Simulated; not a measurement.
## Honeycomb AlP monolayer in a perpendicular field

Wanted: the out-of-plane response of the honeycomb AlP monolayer. A positive field points along +c.

Program: an electronic-structure code. Level of theory: plane-wave DFT, PBE-D3(BJ), built-in PAW. Results are calculated unless marked as measured.

This is a report of a sequence of runs, with most program output left out.

## 1. The structure

The cell holds 2 atoms: 1 P and 1 Al. Cell: a = 3.940 Å, b = 3.940 Å, c = 31.600 Å, α = 90.0°, β = 90.0°, γ = 120.0°. Vacuum lies along c.

## 2. Relaxation

The starting cell is a guess, so the in-plane lattice and the atoms are relaxed first, with the slab cut off from its images along the normal.

The input, input.yaml:

```yaml
crystal:
  lattice:
    - [3.94, 0.0, 0.0]
    - [-1.97, 3.4121400909, 0.0]
    - [0.0, 0.0, 31.5999999996]
  atoms:
    - { symbol: P, position: [0.6666666667, 0.3333333333, 0.4952531646] }
    - { symbol: Al, position: [0.3333333333, 0.6666666667, 0.5047468354] }
  periodic: [true, true, false]
kpoints:
  mp_grid: { grid: [12, 12, 1] }
hamiltonian:
  xc: pbe
  dispersion: d3bj
scf:
  occupations: { method: fermi_dirac, width: 0.05 }
  convergence: { dr2_threshold: 1.0e-09 }
relax:
  f_tol: 0.004
  max_steps: 90
  cell: {}
output:
  write_potential: true
  write_density: true
  volumetric_format: npy
```

On the command line:

```sh
> dft run input.yaml --threads 2 --pin off --max-ram 3072MiB --backend cpu --events-out ev --progress --plain --runs-dir out
```

Elapsed: 32 s, on 2 threads of Arm Neoverse V1, shared host; peak memory 0.52 GiB; 57 s of CPU time.

The steps of the relaxation:

```csv
step,energy less that of the first step (eV),largest force component (eV/Å),volume (Å³)
1,0.0000,0.1421,424.83
2,-0.0067,0.1005,421.81
3,-0.0123,0.0400,419.61
4,-0.0154,0.0065,422.36
5,-0.0155,0.0021,422.05
6,-0.0156,0.0002,422.10
7*,-0.0155,0.0002,422.10
```

Relaxation steps marked * repeat the geometry before them on a plane-wave basis chosen anew for their cell, so energy and pressure can jump there.

The run keeps the 6 symmetry operations that it works with, so distortions that break them were not tested.

```csv
cell as run,before,after,change
a (Å),3.940,3.927,-0.3 %
b (Å),3.940,3.927,-0.3 %
```

The atoms that moved most (Å, along periodic axes as changes of fractional coordinates times the final cell, across vacuum about the mean position):

```csv
atom,dx,dy,dz,length
P1,0.000,0.000,0.149,0.149
Al2,0.000,0.000,-0.149,0.149
```

The relaxed structure:

```cif
data_structure
_symmetry_space_group_name_H-M 'P 1'
_symmetry_Int_Tables_number 1
_cell_length_a 3.9273
_cell_length_b 3.9273
_cell_length_c 31.6000
_cell_angle_alpha 90.000
_cell_angle_beta 90.000
_cell_angle_gamma 120.000
_cell_volume 422.10
loop_
_atom_site_label
_atom_site_type_symbol
_atom_site_fract_x
_atom_site_fract_y
_atom_site_fract_z
_atom_site_occupancy
P1 P 0.66667 0.33333 0.49997 1
Al2 Al 0.33333 0.66667 0.50003 1
```

Numbers from this step:

* gap on the k-mesh: 2.349 eV

The lattice constant a goes from 3.940 to 3.927 Å.

## 3. Single point, field 0, start network

A sawtooth potential applies the field, turning back in the middle of the vacuum. With the dipole correction the typed value is the field outside the slab. The induced dipole is small, so the SCF threshold is tight.

The cell differs from the one that the last finished run ended in (c 31.600 → 18.002 Å).

The input, input.yaml:

```yaml
crystal:
  lattice:
    - [3.9273299039, 0.0, 0.0]
    - [-1.9636649519, 3.4011674658, 0.0]
    - [0.0, 0.0, 18.0021894927]
  atoms:
    - { symbol: P, position: [0.6666666667, 0.3333333333, 0.4999391882] }
    - { symbol: Al, position: [0.3333333333, 0.6666666667, 0.5000608118] }
kpoints:
  mp_grid: { grid: [12, 12, 1] }
  band_path:
    path: [[0, 0, 0], [0.5, 0, 0], [0.33333333, 0.33333333, 0], [0, 0, 0]]
    npoints: 16
hamiltonian:
  xc: pbe
  dispersion: d3bj
scf:
  occupations: { method: fermi_dirac, width: 0.02585 }
  convergence: { dr2_threshold: 1.0e-10 }
efield:
  axis: 3
  dipole_correction: true
  ramp_position: 0.97
  ramp_width: 0.06
  amplitude: 0
output:
  dos: { projected: true, e_range: [-6, 5] }
  write_potential: true
  write_density: true
  volumetric_format: npy
  elf: true
```

The job ended after 5.5 s (2 threads; peak memory 0.38 GiB; 10 s of CPU time).

This step gave:

- dipole along the normal: 4.32e-4 e·Å
- gap along the path: 2.349 eV
- smallest direct gap along the path: 2.656 eV
- ionisation energy, upper face: 5.350 eV
- electron affinity, upper face: 3.001 eV
- gap, the smaller of path and mesh: 2.349 eV

Running mean over a fixed 2.7 Å (it still follows the layers) of the planar mean; the ramp of the sawtooth is left out. The electron's electrostatic potential energy less the Fermi level by z:

```csv
z (Å),electron's electrostatic potential energy less the Fermi level (eV)
3.0,4.19
3.5,4.19
4.0,4.19
4.5,4.19
5.0,4.18
5.5,4.16
6.0,4.09
6.5,3.81
7.0,2.80
7.5,0.353
8.0,-2.55
8.5,-4.29
9.0,-4.69
9.5,-4.30
10.0,-2.56
10.5,0.339
11.0,2.79
11.5,3.81
12.0,4.08
12.5,4.16
13.0,4.18
13.5,4.18
14.0,4.18
14.5,4.18
15.0,4.18
```

The density of states has structure finer than the step of the table below, so its rows give means over 0.25 eV, whole bins alone (the curve runs from -6 to 3.07 eV). Peaks (eV: height): -3.020: 2.47, -2.750: 3.14, -2.470: 2.51, -1.480: 3.66, 1.550: 6.32.

Density of states against energy, zero at the Fermi level of the run, which the smearing sets inside the gap; means over each step:

```csv
energy (eV),density of states (states/eV a cell)
-5.75,0.751
-5.50,0.554
-5.25,0.484
-5.00,0.409
-4.75,0.361
-4.50,0.760
-4.25,0.805
-4.00,0.878
-3.75,0.961
-3.50,1.11
-3.25,1.76
-3.00,1.55
-2.75,1.84
-2.50,1.69
-2.25,1.48
-2.00,0.984
-1.75,1.24
-1.50,1.95
-1.25,0.847
-1.00,0
-0.75,0
-0.50,0
-0.25,0
0.00,0
0.25,0
0.50,0
0.75,0
1.00,0
1.25,0.390
1.50,2.51
1.75,2.58
2.00,2.23
2.25,1.58
2.50,1.14
2.75,0.930
```

Layers: AlP from below. Table of projected DOS per atom by energy from the Fermi level; read off at these points:

energy from the Fermi level (eV), projected DOS per atom (states/eV) and a bar:
```
    -5.96       0.45 #########
    -5.69       0.35 #######
    -5.33       0.25 #####
    -5.06       0.22 ####
    -4.70       0.17 ###
    -4.43       0.42 ########
    -4.07       0.42 ########
    -3.80       0.47 #########
    -3.44       0.57 ###########
    -3.17       0.97 ##################
    -2.90       0.50 #########
    -2.81       1.19 ######################
    -2.54       0.86 ################
    -2.45       1.07 ####################
    -2.27       0.72 ##############
    -1.91       0.51 ##########
    -1.64       0.71 #############
    -1.46       1.25 ########################
    -1.28       0.64 ############
    -1.01       0.00 
    -0.65       0.00 
    -0.38       0.00 
    -0.02       0.00 
     0.25       0.00 
     0.52       0.00 
     0.88       0.00 
     1.15       0.00 
     1.51       1.49 ############################
     1.60       1.59 ##############################
     1.78       1.08 ####################
     2.14       0.87 ################
     2.41       0.53 ##########
     2.77       0.36 #######
     3.04       0.50 #########
```

The electronic bands at the labelled points (eV, zero at the Fermi level of the run, which the smearing sets inside the gap):

```csv
point,band 2,band 3,band 4,band 5,band 6,band 7,band 8
Γ,-3.07,-2.11,-2.11,1.22,3.25,3.40,3.40
halfway,-4.59,-2.69,-2.48,1.79,3.40,3.59,4.95
M,-6.45,-3.11,-1.48,1.18,1.45,5.67,6.13
halfway,-6.34,-3.97,-1.35,1.51,2.63,5.05,5.70
K,-6.23,-4.67,-1.17,1.50,4.23,4.75,5.16
halfway,-4.89,-3.20,-2.29,2.89,3.10,3.37,4.30
Γ,-3.07,-2.11,-2.11,1.22,3.25,3.40,3.40
```

Electrostatic potential energy in the ca plane at fractional y = 0.333, with atoms of P within 0.2 Å of it. With pseudopotentials it is smooth inside the atoms' cores, unlike the true potential.

Ten even steps from '0' (-18 eV) to '9' (2 eV), each cell a mean:
```
99999999999999999998744589999999999999999999
99999999999999999998300169999999999999999999
99999999999999999996000038999999999999999999
99999999999999999997100048999999999999999999
99999999999999999998510279999999999999999999
99999999999999999999766789999999999999999999
99999999999999999998766789999999999999999999
99999999999999999998765689999999999999999999
99999999999999999998766789999999999999999999
```
Columns run along c (18.0 Å; values clipped at the 3rd and 97th percentile), rows up along a (3.9 Å). Atoms in or near the plane, at fractional coordinates: P at (0.50, 0.67).

ELF in the ca plane at fractional y = 0.333, with atoms of P within 0.2 Å of it. It is the smooth field of the valence electrons, not physical close to the nuclei.

Ten even steps from '0' (0.00) to '9' (0.84), each cell a mean:
```
00000000000000001368999997521000000000000000
00000000000000013589976898742000000000000000
00000000000000024689810599753100000000000000
00000000000000014689931799752100000000000000
00000000000000012579999998631000000000000000
00000000000000001247899986310000000000000000
00000000000000000023556542100000000000000000
00000000000000000012333331000000000000000000
00000000000000000135678764200000000000000000
```
Columns run along c (18.0 Å), rows up along a (3.9 Å). Atoms in or near the plane, at fractional coordinates: P at (0.50, 0.67).

Valence density in the ca plane at fractional y = 0.333, with atoms of P within 0.2 Å of it. It is the smooth field of the valence electrons, not physical close to the nuclei.

Ten steps, logarithmic in the rise over the least value, from '0' (0.00 e/Å³) to '9' (0.67 e/Å³), each cell a mean:
```
00000000000000001246899875310000000000000000
00000000000000001357999986421000000000000000
00000000000000001358987997421000000000000000
00000000000000001358998996421000000000000000
00000000000000001357999986420000000000000000
00000000000000001246788865310000000000000000
00000000000000000134677654210000000000000000
00000000000000000134566653210000000000000000
00000000000000001235677764210000000000000000
```
Columns run along c (18.0 Å), rows up along a (3.9 Å). Atoms in or near the plane, at fractional coordinates: P at (0.50, 0.67).

The gap is 2.35 eV, with the valence edge 5.35 eV and the conduction edge 3.00 eV under the upper vacuum level.

## 4. Atoms held, field 0.1 V/Å

input.yaml, as its differences from that of step 3:

```diff
@@ -22,7 +22,6 @@
   dipole_correction: true
-  ramp_position: 0.97
-  ramp_width: 0.06
-  amplitude: 0
+  ramp_position: 0.9395
+  ramp_width: 0.1212
+  amplitude: 0.1
 output:
-  dos: { projected: true, e_range: [-6, 5] }
   write_potential: true
@@ -30,2 +29 @@
   volumetric_format: npy
-  elf: true
```

The job ended after 5.1 s (2 threads; peak memory 0.36 GiB).

The dipole is 0.0230 e·Å, and the gap 2.349 eV.

## 5. Single point, field -0.1 V/Å

input.yaml, as its differences from that of step 4:

```diff
@@ -24,3 +24,3 @@
   ramp_width: 0.1212
-  amplitude: 0.1
+  amplitude: -0.1
 output:
```

It took 6.1 s on 2 threads; peak memory 0.36 GiB.

The dipole is -0.0221 e·Å, and the gap 2.349 eV.

## 6. Response, atoms held

This step: plane-wave DFT, PBE-D3(BJ), built-in PAW; response to a field along the normal, atoms held.

The dipoles give the slope, and the difference of two potentials shows where the field is screened.

Numbers from this step:

- equivalent conductor thickness p/(ε₀AE): 3.052 Å
- distance between the outer atoms: 0.002189 Å

Dipole of the cell against applied field:

```csv
applied field (V/Å),dipole of the cell (e·Å)
-0.1000,-0.0221
0.0000,4.3e-4
0.1000,0.0230
```

Local field over the applied field, running mean. From the potentials at -0.1 and 0.1 V/Å; running mean over 2.5 Å. Table of local field over applied field by z:

```csv
z (Å),local field over applied field
4.5,0.996
5.0,0.989
5.5,0.971
6.0,0.927
6.5,0.834
7.0,0.680
7.5,0.496
8.0,0.324
8.5,0.177
9.0,0.115
9.5,0.176
10.0,0.323
10.5,0.495
11.0,0.679
11.5,0.833
12.0,0.926
12.5,0.971
13.0,0.989
13.5,0.996
```

Electrons, planar mean, per unit field. Induced electron density against z:

```csv
z (Å),induced electron density (e/Å³ per V/Å)
4.03,5.2e-6
4.32,1.0e-5
4.75,2.8e-5
5.04,5.2e-5
5.47,1.3e-4
5.76,2.3e-4
6.05,4.0e-4
6.48,8.8e-4
6.77,0.00142
7.06,0.00218
7.49,0.00342
7.78,0.00375
8.21,0.00226
8.50,3.6e-4
8.79,-4.0e-4
9.22,4.1e-4
9.51,-3.6e-4
9.79,-0.00225
10.23,-0.00375
10.51,-0.00342
10.95,-0.00218
11.23,-0.00142
11.52,-8.8e-4
11.95,-4.0e-4
12.24,-2.3e-4
12.53,-1.3e-4
12.96,-5.2e-5
13.25,-2.8e-5
13.68,-1.0e-5
13.97,-5.2e-6
```

The smaller of the gaps on the path and on the k-mesh, counted as 0 under 0.03 eV. The gap stays at 2.35 eV for applied field from -0.1 to 0.1 V/Å.

By hand: between -0.1 and 0.1 V/Å the dipole changes by 0.04506 e·Å, a slope of 0.2253 e·Å²/V. A perfect conductor of thickness t has p = ε₀AEt, so t = 180.95 × 0.2253 / 13.358 = 3.05 Å (e/ε₀ = 180.95 V·Å, A in Å²).

The induced dipole is that of a conductor 3.05 Å thick.

## 7. Results

```yaml
gap_without_field: 2.35 eV
ionisation_energy_upper_face: 5.35 eV
electron_affinity_upper_face: 3.00 eV
equivalent_conductor_thickness_atoms_held: 3.05 Å
```

What this shows: The induced dipole equals that of a perfect conductor 3.05 Å thick, for a flat layer of atoms; an out-of-plane ε follows only once a thickness t is chosen, by 1 − 1/ε = 3.05 Å / t. The gap stays within 0.01 eV of 2.35 eV over the fields run, up to 0.1 V/Å in size. Semilocal functionals give gaps that are too small, and excitons are not included.

[Logs are printed without paths, hosts, clocks, repeated set-up lines and the standing remarks that a program may print on its own settings, such as how far it seeks lower states.]

[Hosts, paths, dates, database ids (printed as entryN), source tags and the programs' standing remarks are cut or masked in the printed files.]

[Maps of the electrostatic potential energy from the program leave out the sawtooth potential of an applied field or a dipole correction, so their vacuum need not be flat; planar profiles and work functions include it.]

[The density of states shown here was stored with 400 of the rows of the run's finer table, so its peaks can read low, often by over a quarter, or be missed, and its means over a window can be off by a tenth or more.]
